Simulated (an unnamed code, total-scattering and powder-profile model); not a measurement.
**GaCu₂SnSe₂O₂: G(r) from the structure**

Space group C2 (no. 5), a = 6.6912 Å, b = 10.6752 Å, c = 4.8312 Å, β = 127.30°.

| site | atom | x | y | z |
| --- | --- | --- | --- | --- |
| 2a | Sn | 1/2 | 0.9373 | 0 |
| 4c | Se | 0.7279 | 0.6435 | 0.9721 |
| 2b | Ga | 0 | 0.7655 | 1/2 |
| 2a | Cu | 0 | 0.9788 | 0 |
| 2b | Cu | 1/2 | 0.7970 | 1/2 |
| 4c | O | 0.1917 | 0.8710 | 0.4329 |

A made-up structure: cell and coordinates come from a PBEsol relaxation of a made-up starting structure.

G(r) = 4πr[ρ(r) − ρ₀] is calculated in real space: each pair gives a Gaussian of variance (Ui + Uj)(1 − δ₂/r² + Qbroad²r²) and weight bi bj/⟨b⟩², damped by exp(−(Qdamp r)²/2) and cut at Qmax. Settings: X-ray weights (bi = Z), Uiso Sn 0.0039, Se 0.005, Ga 0.0053, Cu 0.0062, O 0.0085 Å², Qmax 25 Å⁻¹, Qdamp 0.04 Å⁻¹, Qbroad 0.02 Å⁻¹, δ₂ 0 Å², r up to 20.0 Å.

Q: Where are the maxima of G(r), and which pairs make the first ones?

| maximum (Å) | G (Å⁻²) | heaviest pairs near it |
| --- | --- | --- |
| 2.41 | 1.5 | Se–Ga 2.426 Å, 1 per Se on average; Se–Cu 2.384 to 2.449 Å, 2 per Se on average; Sn–O 2.327 Å, 2 per Sn on average |
| 2.82 | 0.8 | Sn–Se 2.807 Å, 2 per Sn on average; Sn–Cu 2.842 Å, 2 per Sn on average |
| 3.34 | 2.1 | Sn–Ga 3.256 Å, 2 per Sn on average; Sn–Cu 3.375 Å, 2 per Sn on average; Ga–Cu 3.320 to 3.362 Å, 4 per Ga on average |
| 3.93 | 1.2 | Sn–Cu 3.891 Å, 2 per Sn on average; Se–Ga 3.904 Å, 1 per Se on average; Se–Cu 3.981 to 4.028 Å, 2 per Se on average |

Further pairs under 3.3 Å, not among the heaviest above: Ga–O 1.877 Å, 2 per Ga; Cu–O 2.024 Å, 1 per Cu; Cu–O 2.043 Å, 1 per Cu; O–O 3.003 Å, 1 per O.

Maxima of clear prominence from the shortest distance on, r in Å (G in Å⁻²): 2.41 (1.5), 2.82 (0.8), 3.34 (2.1), 3.93 (1.2), 4.79 (1.5), 5.43 (2.6), 6.32 (1.7), 6.60 (2.4), 7.33 (1.3), 8.05 (-0.1), 8.55 (0.0), 9.09 (2.8), 9.68 (4.1), 10.22 (1.4), 10.81 (0.0), 11.86 (2.5), 12.26 (0.7), 12.56 (0.9), 13.13 (0.1), 13.72 (1.1), 14.40 (0.9), 15.41 (1.9), 16.34 (1.1), 17.15 (1.1), 17.58 (1.7), 18.34 (1.0), 19.35 (1.0).

r (Å), G (Å⁻²) and a bar:
```
     0.90      -0.66 ########
     1.10      -0.81 ########
     1.20      -0.87 #######
     1.40      -1.03 #######
     1.50      -1.09 ######
     1.70      -1.13 ######
     1.80      -1.00 #######
     2.00      -0.81 ########
     2.20      -0.83 ########
     2.30       0.35 #############
     2.50       0.60 ##############
     2.60      -0.98 #######
     2.80       0.75 ###############
     3.00      -1.48 #####
     3.10      -1.39 #####
     3.30       2.00 #####################
     3.40       1.90 ####################
     3.60      -0.16 ###########
     3.70      -0.63 #########
     3.90       1.18 #################
     4.10       0.83 ###############
     4.20       0.68 ###############
     4.40      -0.84 ########
     4.50      -1.45 #####
     4.70       0.54 ##############
     4.80       1.47 ##################
     5.00      -1.37 #####
     5.20      -2.04 ##
     5.30       0.00 ############
     5.50       1.70 ###################
     5.60      -0.74 ########
     5.80      -1.33 #####
     6.00      -1.12 ######
     6.10      -0.65 #########
     6.30       1.72 ####################
     6.40       1.33 ##################
     6.60       2.39 #######################
     6.70       1.28 ##################
     6.90      -0.76 ########
     7.10      -0.32 ##########
     7.20       0.49 ##############
     7.40       0.93 ################
     7.50      -0.37 ##########
     7.70      -0.39 ##########
     7.90      -0.59 #########
     8.00      -0.17 ###########
     8.20      -0.97 #######
     8.30      -1.56 ####
     8.50      -0.16 ###########
     8.60      -0.18 ###########
     8.80      -1.06 #######
     9.00       1.52 ###################
     9.10       2.79 #########################
     9.30      -1.36 #####
     9.40      -1.61 ####
     9.60       2.82 #########################
     9.70       3.96 ##############################
     9.90      -0.63 #########
    10.10       0.16 ############
    10.20       1.40 ##################
    10.40      -1.43 #####
    10.50      -2.48 
    10.70      -0.64 #########
    10.90      -0.32 ##########
    11.00      -0.48 #########
    11.20      -0.31 ##########
    11.30      -0.45 #########
    11.50      -1.29 ######
    11.60      -0.69 ########
    11.80       2.25 ######################
```

Measured cost: 19 min on 4 threads of Arm Neoverse V1, shared host (unnamed code, cell relaxation, PBEsol, spin-polarised, GaCu2SnSe2O2, 8 atoms, k-mesh 6×6×7, cutoff 420 eV).

[Logs are printed without paths, hosts, clocks, repeated set-up lines and the standing remarks that a program may print on its own settings, such as how far it seeks lower states.]

[A formula made up here can match a known compound.]
